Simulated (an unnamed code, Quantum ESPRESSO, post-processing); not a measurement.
# Gate doping of 2H-WOS, 2 layers, AB stacking, part 5 of 9

Aim: where the induced charge goes and how the bands change when 2H-WOS, 2 layers, AB stacking is doped by a gate.

Quantum ESPRESSO 7.5; plane-wave DFT, PBEsol, GBRV ultrasoft pseudopotentials; geometry by the unnamed code with PAW datasets.

So far. Step 7 (Self-consistent run: charge -0.0323 e against a gate): The run needed 27 iterations to bring the estimated error under 1e-07 Ry. Step 8 (Density by pp.x): The density integrates to 52.032 electrons, as the 52.03 of the input ask.

**11. SCF with pw.x: charge 0.0323 e against a gate**

The input, g2.in:

```
&control
  prefix = 'g2'
  outdir = './out'
  pseudo_dir = './pseudo'
  calculation = 'scf'
  tprnfor = .true.
  tefield = .true.
  dipfield = .true.
  gate = .true.
/
&system
  ibrav = 0
  nat = 6
  ntyp = 3
  ecutwfc = 40
  ecutrho = 200
  occupations = 'smearing'
  smearing = 'fd'
  degauss = 0.004
  edir = 3
  emaxpos = 0.173041
  eopreg = 0.01
  eamp = 0.0
  zgate = 0.185041
  block = .true.
  block_1 = 0.121234
  block_2 = 0.248848
  block_height = 2.0
  tot_charge = 0.0323
  nbnd = 32
/
&electrons
  conv_thr = 1e-07
  mixing_beta = 0.4
  electron_maxstep = 120
  mixing_mode = 'local-TF'
  startingpot = 'file'
/
ATOMIC_SPECIES
  S   32.0600  s_pbesol_v1.4.uspp.F.UPF
  W   183.8400  w_pbesol_v1.2.uspp.F.UPF
  O   15.9990  o_pbesol_v1.2.uspp.F.UPF
CELL_PARAMETERS angstrom
  2.98865459685019 0.00000000000000 -0.00000000000000
  -1.49432729842510 2.58825080400941 0.00000000000000
  -0.00000000000000 0.00000000000000 31.34440771600000
ATOMIC_POSITIONS crystal
  S   0.333333333333 0.666666666667 0.366239957312
  W   -0.000000000000 -0.000000000000 0.418428826952
  O   0.333333333333 0.666666666667 0.455704283434
  S   0.666666666667 0.333333333333 0.545751728520
  W   0.333333333333 0.666666666667 0.597887905060
  O   0.666666666667 0.333333333333 0.635197217023
K_POINTS automatic
  12 12 1 0 0 0
```

Started as:

```sh
cp -r out/g1.save out/g2.save
OMP_NUM_THREADS=1 mpirun -n 4 pw.x -nk 4 -in g2.in > g2.out
```

What it wrote:

```text
[banner, memory and clock lines left out]
Program PWSCF v.7.5 starts
[...]
Message from routine setup:
[...]
number of electrons       =        51.97
     number of Kohn-Sham states=           32
     kinetic-energy cutoff     =      40.0000  Ry
     charge density cutoff     =     200.0000  Ry
[...]
number of k points=    19  Fermi-Dirac smearing, width (Ry)=  0.0040
[...]
Dense  grid:    78165 G-vectors     FFT dimensions: (  25,  25, 270)
[...]
The initial density is read from file :
[...]
negative rho (up, down):  1.339E-01 0.000E+00
[...]
Starting wfcs are   42 randomized atomic wfcs
[...]
negative rho (up, down):  1.352E-01 0.000E+00
[...]
estimated scf accuracy    <       1.99624521 Ry
[...]
negative rho (up, down):  1.366E-01 0.000E+00
[...]
estimated scf accuracy    <       0.82339663 Ry
[...]
negative rho (up, down):  1.365E-01 0.000E+00
[...]
estimated scf accuracy    <       0.10650331 Ry
[...]
negative rho (up, down):  1.362E-01 0.000E+00
[...]
estimated scf accuracy    <       0.06889475 Ry
[...]
negative rho (up, down):  1.369E-01 0.000E+00
[...]
estimated scf accuracy    <       0.03172186 Ry
[...]
negative rho (up, down):  1.370E-01 0.000E+00
[...]
estimated scf accuracy    <       0.02370833 Ry
[...]
negative rho (up, down):  1.355E-01 0.000E+00
[...]
estimated scf accuracy    <       0.01746150 Ry
[...]
negative rho (up, down):  1.344E-01 0.000E+00
[...]
estimated scf accuracy    <       0.00364650 Ry
[...]
negative rho (up, down):  1.331E-01 0.000E+00
[...]
estimated scf accuracy    <       0.00268298 Ry
[...]
negative rho (up, down):  1.329E-01 0.000E+00
[...]
estimated scf accuracy    <       0.00271630 Ry
[...]
negative rho (up, down):  1.337E-01 0.000E+00
[...]
estimated scf accuracy    <       0.00105366 Ry
[...]
negative rho (up, down):  1.352E-01 0.000E+00
[...]
estimated scf accuracy    <       0.00070449 Ry
[...]
negative rho (up, down):  1.339E-01 0.000E+00
[...]
estimated scf accuracy    <       0.00037502 Ry
[...]
negative rho (up, down):  1.339E-01 0.000E+00
[...]
estimated scf accuracy    <       0.00025792 Ry
[...]
negative rho (up, down):  1.339E-01 0.000E+00
[...]
estimated scf accuracy    <       0.00035738 Ry
[...]
negative rho (up, down):  1.345E-01 0.000E+00
[...]
estimated scf accuracy    <       0.00022551 Ry
[...]
negative rho (up, down):  1.344E-01 0.000E+00
[...]
estimated scf accuracy    <       0.00009971 Ry
[...]
negative rho (up, down):  1.342E-01 0.000E+00
[...]
estimated scf accuracy    <       0.00000781 Ry
[...]
negative rho (up, down):  1.341E-01 0.000E+00
[...]
estimated scf accuracy    <       0.00000939 Ry
[...]
negative rho (up, down):  1.341E-01 0.000E+00
[...]
estimated scf accuracy    <       0.00000199 Ry
[...]
negative rho (up, down):  1.341E-01 0.000E+00
[...]
estimated scf accuracy    <       0.00000040 Ry
[...]
negative rho (up, down):  1.341E-01 0.000E+00
[...]
estimated scf accuracy    <       0.00000022 Ry
[...]
negative rho (up, down):  1.341E-01 0.000E+00
[...]
Total length         58.6400 bohr
[...]
estimated scf accuracy    <       0.00000069 Ry
[...]
negative rho (up, down):  1.341E-01 0.000E+00
[...]
Computed dipole along edir(3) :
[...]
Dipole                0.0982 Ry au,          0.2497 Debye
        Dipole field          0.0008 Ry au,
        Potential amp.       -0.0885 Ry
        Total length         58.6400 bohr
[...]
the Fermi energy is     0.3673 ev
!    total energy              =    -423.30038683 Ry
     estimated scf accuracy    <       0.00000002 Ry
     smearing contrib. (-TS)   =      -0.00020307 Ry
     internal energy E=F+TS    =    -423.30018376 Ry
[...]
one-electron contribution =   -5573.70416772 Ry
     hartree contribution      =    2787.33712555 Ry
     xc contribution           =    -113.17273745 Ry
     ewald contribution        =    2466.79871117 Ry
     electric field correction =       0.00007410 Ry
     gate field correction     =       9.44081059 Ry
     convergence has been achieved in  24 iterations
     negative rho (up, down):  1.341E-01 0.000E+00
[...]
Total force =     0.021059     Total SCF correction =     0.000556
[...]
```

Numbers from this step:

| Quantity | Value |
| --- | --- |
| Fermi energy | 0.3673 eV |

**12. Density by pp.x**

The input, g2.rho.in:

```
&inputpp
  prefix = 'g2'
  outdir = './out'
  filplot = 'g2.rho.dat'
  plot_num = 0
/
```

Started as:

```sh
OMP_NUM_THREADS=1 mpirun -n 4 pp.x -in g2.rho.in > g2.rho.out
```

Read from the output:

```
electrons by integration : 51.97 e
```

**13. Electrostatic potential**

The vacuum level is read from the electrostatic potential (plot_num = 11), averaged over planes.

The input, g2.pot.in:

```
&inputpp
  prefix = 'g2'
  outdir = './out'
  filplot = 'g2.pot.dat'
  plot_num = 11
/
```

Started as:

```sh
OMP_NUM_THREADS=1 mpirun -n 4 pp.x -in g2.pot.in > g2.pot.out
```

**14. Band structure: charge 0.0323 e against a gate**

The input, g2.bands.in:

```
&control
  prefix = 'g2.bands'
  outdir = './out'
  pseudo_dir = './pseudo'
  calculation = 'bands'
  tefield = .true.
  dipfield = .true.
  gate = .true.
/
&system
  ibrav = 0
  nat = 6
  ntyp = 3
  ecutwfc = 40
  ecutrho = 200
  occupations = 'smearing'
  smearing = 'fd'
  degauss = 0.004
  edir = 3
  emaxpos = 0.173041
  eopreg = 0.01
  eamp = 0.0
  zgate = 0.185041
  block = .true.
  block_1 = 0.121234
  block_2 = 0.248848
  block_height = 2.0
  tot_charge = 0.0323
  nbnd = 32
/
&electrons
  conv_thr = 1e-07
  mixing_beta = 0.4
  electron_maxstep = 120
  mixing_mode = 'local-TF'
/
ATOMIC_SPECIES
  S   32.0600  s_pbesol_v1.4.uspp.F.UPF
  W   183.8400  w_pbesol_v1.2.uspp.F.UPF
  O   15.9990  o_pbesol_v1.2.uspp.F.UPF
CELL_PARAMETERS angstrom
  2.98865459685019 0.00000000000000 -0.00000000000000
  -1.49432729842510 2.58825080400941 0.00000000000000
  -0.00000000000000 0.00000000000000 31.34440771600000
ATOMIC_POSITIONS crystal
  S   0.333333333333 0.666666666667 0.366239957312
  W   -0.000000000000 -0.000000000000 0.418428826952
  O   0.333333333333 0.666666666667 0.455704283434
  S   0.666666666667 0.333333333333 0.545751728520
  W   0.333333333333 0.666666666667 0.597887905060
  O   0.666666666667 0.333333333333 0.635197217023
K_POINTS crystal_b
4
  0.0000000000 0.0000000000 0.0000000000 14
  0.5000000000 0.0000000000 0.0000000000 14
  0.3333333333 0.3333333333 0.0000000000 14
  0.0000000000 0.0000000000 0.0000000000 1
```

Started as:

```sh
cp -r out/g2.save out/g2.bands.save
cp out/g2.xml out/g2.bands.xml
OMP_NUM_THREADS=1 mpirun -n 4 pw.x -nk 4 -in g2.bands.in > g2.bands.out
```

What it wrote:

```text
[banner, memory and clock lines left out]
Program PWSCF v.7.5 starts
[citation notice left out]

[...]
Message from routine setup:
[...]
bravais-lattice index     =            0
     lattice parameter (alat)  =       5.6477  a.u.
     unit-cell volume          =    1636.2089 (a.u.)^3
     number of atoms/cell      =            6
     number of atomic types    =            3
     number of electrons       =        51.97
     number of Kohn-Sham states=           32
     kinetic-energy cutoff     =      40.0000  Ry
     charge density cutoff     =     200.0000  Ry
     Exchange-correlation= SLA  PW   PSX  PSC
                           (   1   4  10   8   0   0   0)

[...]
PseudoPot. # 1 for S  read from file:
     ./pseudo/s_pbesol_v1.4.uspp.F.UPF
     Pseudo is Ultrasoft + core correction, Zval =  6.0
     Generated by new atomic code, or converted to UPF format
     Using radial grid of  907 points,  6 beta functions with:
                l(1) =   0
                l(2) =   0
                l(3) =   1
                l(4) =   1
                l(5) =   2
                l(6) =   2
     Q(r) pseudized with  8 coefficients,  rinner =    1.300   1.300   1.300
                                                       1.300   1.300

     PseudoPot. # 2 for W  read from file:
     ./pseudo/w_pbesol_v1.2.uspp.F.UPF
     Pseudo is Ultrasoft + core correction, Zval = 14.0
     Generated by new atomic code, or converted to UPF format
     Using radial grid of  923 points,  8 beta functions with:
                l(1) =   0
                l(2) =   0
                l(3) =   0
                l(4) =   1
                l(5) =   1
                l(6) =   2
                l(7) =   2
                l(8) =   3
     Q(r) pseudized with  6 coefficients,  rinner =    1.350   1.350   1.350
                                                       1.350   1.350   1.350
                                                       1.350

     PseudoPot. # 3 for O  read from file:
     ./pseudo/o_pbesol_v1.2.uspp.F.UPF
     Pseudo is Ultrasoft + core correction, Zval =  6.0
     Generated by new atomic code, or converted to UPF format
     Using radial grid of  737 points,  5 beta functions with:
                l(1) =   0
                l(2) =   0
                l(3) =   1
                l(4) =   1
                l(5) =   2
     Q(r) pseudized with  8 coefficients,  rinner =    0.900   0.900   0.900
                                                       0.900   0.900

     atomic species   valence    mass     pseudopotential
     S                 6.00    32.06000     S ( 1.00)
     W                14.00   183.84000     W ( 1.00)
     O                 6.00    15.99900     O ( 1.00)

      6 Sym. Ops. (no inversion) found

                                    s                        frac. trans.

      isym =  1     identity

 cryst.   s( 1) = (     1          0          0      )
                  (     0          1          0      )
                  (     0          0          1      )

 cart.    s( 1) = (  1.0000000 -0.0000000  0.0000000 )
                  (  0.0000000  1.0000000  0.0000000 )
                  (  0.0000000  0.0000000  1.0000000 )

      isym =  2     120 deg rotation - cryst. axis [0,0,1]

 cryst.   s( 2) = (     0          1          0      )
                  (    -1         -1          0      )
                  (     0          0          1      )

 cart.    s( 2) = ( -0.5000000 -0.8660254  0.0000000 )
                  (  0.8660254 -0.5000000  0.0000000 )
                  (  0.0000000  0.0000000  1.0000000 )

      isym =  3     120 deg rotation - cryst. axis [0,0,-1]

 cryst.   s( 3) = (    -1         -1          0      )
                  (     1          0          0      )
                  (     0          0          1      )

 cart.    s( 3) = ( -0.5000000  0.8660254  0.0000000 )
                  ( -0.8660254 -0.5000000  0.0000000 )
                  (  0.0000000  0.0000000  1.0000000 )

      isym =  4     inv. 180 deg rotation - cart. axis [1,0,0]

 cryst.   s( 4) = (    -1          0          0      )
                  (     1          1          0      )
                  (     0          0          1      )

 cart.    s( 4) = ( -1.0000000 -0.0000000  0.0000000 )
                  (  0.0000000  1.0000000  0.0000000 )
                  (  0.0000000  0.0000000  1.0000000 )

      isym =  5     inv. 180 deg rotation - cryst. axis [0,1,0]

 cryst.   s( 5) = (     1          1          0      )
                  (     0         -1          0      )
                  (     0          0          1      )

 cart.    s( 5) = (  0.5000000  0.8660254  0.0000000 )
                  (  0.8660254 -0.5000000  0.0000000 )
                  (  0.0000000  0.0000000  1.0000000 )

      isym =  6     inv. 180 deg rotation - cryst. axis [1,1,0]

 cryst.   s( 6) = (     0         -1          0      )
                  (    -1          0          0      )
                  (     0          0          1      )

 cart.    s( 6) = (  0.5000000 -0.8660254  0.0000000 )
                  ( -0.8660254 -0.5000000  0.0000000 )
                  (  0.0000000  0.0000000  1.0000000 )

[...]
number of k points=    43  Fermi-Dirac smearing, width (Ry)=  0.0040
[...]
Dense  grid:    78165 G-vectors     FFT dimensions: (  25,  25, 270)

     Smooth grid:    55883 G-vectors     FFT dimensions: (  24,  24, 240)

     Adding charged plate to compensate the charge of the system - add_gatefield
     see PRB 89, 245406 (2014), works only for 2D systems perpendicular to z
                                i.e. 3rd lattice vector is (0,0,c)

        prefactor of the potential in [Ha a.u.]:     0.007347
               position of the gate within cell:     0.18504
         ion-gate + gate-gate contribution to the total energy:     9.440811
                         gate-gate contribution:     0.002343

        Adding potential to prevent charge spilling into region of the gate
        Potential is linearly increased and decreased within the first/last eopreg of block_size
        block_size =  0.12761 in units of unit cell length
        block_height =  2.00000 in Ry

     The potential is recalculated from file :
     ./out/g2.bands.save/charge-density

     negative rho (up, down):  1.341E-01 0.000E+00

     Adding external electric field

     Computed dipole along edir(3) :
        Elec. dipole         -4.0934 Ry au,        -10.4043 Debye
        Ion. dipole          -4.0926 Ry au,        -10.4024 Debye
        Dipole                0.0982 Ry au,          0.2497 Debye
        Dipole field          0.0008 Ry au,

        Potential amp.       -0.0885 Ry
        Total length         58.6400 bohr

     Starting wfcs are   42 randomized atomic wfcs

     Band Structure Calculation
     Davidson diagonalization with overlap

     Computing kpt #:     1  of    11 on this pool

     Computing kpt #:     2  of    11 on this pool

     Computing kpt #:     3  of    11 on this pool

     Computing kpt #:     4  of    11 on this pool

     Computing kpt #:     5  of    11 on this pool
     c_bands:  1 eigenvalues not converged

     Computing kpt #:     6  of    11 on this pool
     c_bands:  1 eigenvalues not converged

     Computing kpt #:     7  of    11 on this pool

     Computing kpt #:     8  of    11 on this pool

     Computing kpt #:     9  of    11 on this pool

     Computing kpt #:    10  of    11 on this pool

     Computing kpt #:    11  of    11 on this pool

     ethr =  1.92E-10,  avg # of iterations = 84.1

     End of band structure calculation

          k = 0.0000 0.0000 0.0000 (  6995 PWs)   bands (ev):

   -75.1544 -74.4536 -39.4720 -39.0928 -39.0928 -38.7726 -38.3874 -38.3874
   -19.8455 -19.0454 -15.3776 -14.6846  -7.8973  -7.0202  -5.5805  -5.5805
    -4.8081  -4.8081  -3.9871  -2.8551  -2.4747  -2.4747  -1.7711  -1.7711
    -0.3147   0.4838   2.0277   2.0277   2.6725   2.6725   2.7606   2.7606

          k = 0.0357 0.0206 0.0000 (  7011 PWs)   bands (ev):

   -75.1539 -74.4531 -39.4704 -39.1014 -39.0948 -38.7711 -38.3961 -38.3894
   -19.8351 -19.0350 -15.3631 -14.6704  -7.8701  -6.9942  -5.6233  -5.5680
    -4.8501  -4.7952  -3.9711  -2.8574  -2.5250  -2.4964  -1.8225  -1.7934
    -0.3358   0.4500   2.0120   2.0345   2.6269   2.6942   2.7350   2.7674

[...]
```

Numbers from this step:

- valence top, on the run's zero: 0.4838 eV
- conduction bottom, on the run's zero: 1.293 eV
- gap by band count: 0.8093 eV

Band numbers count within the set of bands kept for display. Electronic bands along the path, in eV, zero at the Fermi level; # counts the bands kept:

```
  point    #11    #12    #13    #14   #15   #16   #17   #18
      Γ  -2.14  -2.14  -0.68   0.12  1.66  1.66  2.31  2.31
halfway  -2.76  -2.52  -1.91  -1.19  1.33  1.69  1.94  2.41
      M  -2.93  -2.22  -2.06  -1.32  1.89  2.41  2.62  2.98
halfway  -3.59  -2.99  -1.75  -1.03  1.49  2.19  2.47  3.13
      K  -3.85  -3.16  -1.62  -0.90  0.93  1.66  2.50  3.19
halfway  -3.20  -2.52  -1.98  -1.23  1.15  1.82  2.05  2.36
      Γ  -2.14  -2.14  -0.68   0.12  1.66  1.66  2.31  2.31
```

An edge by band count lies at the Fermi level or within reach of the smearing, so that band is partly filled.

Along this path the valence top lies at Γ and the conduction bottom at K.

**15. Induced charge**

The planar mean oscillates, so the rows of the table below give means over windows of 1 Å about each position, cut where the curve ends. Its maxima inside the range that stand out by 2 % of the span (Å: e/Å³): 11.3: -8.1e-4, 12.4: 7.4e-4, 14.2: 0.00110, 14.9: 0.00156, 16.9: -4.5e-4, 18.2: 4.8e-4, 19.2: 3.9e-4, 20.0: 4.8e-4. Its minima: 10.4: -0.00281, 11.6: -9.0e-4, 13.1: -5.1e-4, 14.4: 7.9e-4, 16.3: -0.00173, 17.3: -5.7e-4, 18.7: -7.1e-4, 19.6: -3.2e-4, 20.3: -1.8e-4.

Table of planar mean by z; means over each step:

```
z (Å)  planar mean (e/Å³)
    5             -1.8e-8
    6             -2.9e-7
    7             -4.1e-6
    8             -3.7e-5
    9             -3.1e-4
   10            -0.00185
   11            -0.00163
   12             -1.1e-4
   13             -6.1e-5
   14              7.3e-4
   15             0.00102
   16            -0.00122
   17             -6.4e-4
   18              1.6e-4
   19             -1.3e-4
   20              9.8e-7
   21             -7.2e-5
   22             -1.2e-5
   23             -1.3e-6
   24             -1.1e-7
```

Running integral, electrons below z against z:

```
z (Å)  running integral, electrons below z (e/Å²)
    6                                     -9.2e-8
    8                                     -1.6e-5
   10                                    -0.00109
   12                                    -0.00418
   14                                    -0.00370
   16                                    -0.00277
   18                                    -0.00411
   20                                    -0.00404
   22                                    -0.00417
   24                                    -0.00418
   26                                    -0.00418
   28                                    -0.00418
   30                                    -0.00418
```

(Part 5 of 9 ends here.)

[Logs are printed without paths, hosts, clocks, repeated set-up lines and the standing remarks that a program may print on its own settings, such as how far it seeks lower states.]

[Hosts, paths, dates, database ids (printed as entryN), source tags and the programs' standing remarks are cut or masked in the printed files.]

[Maps of the electrostatic potential energy from the unnamed code leave out the sawtooth potential of an applied field or a dipole correction, so their vacuum need not be flat; planar profiles and work functions include it.]
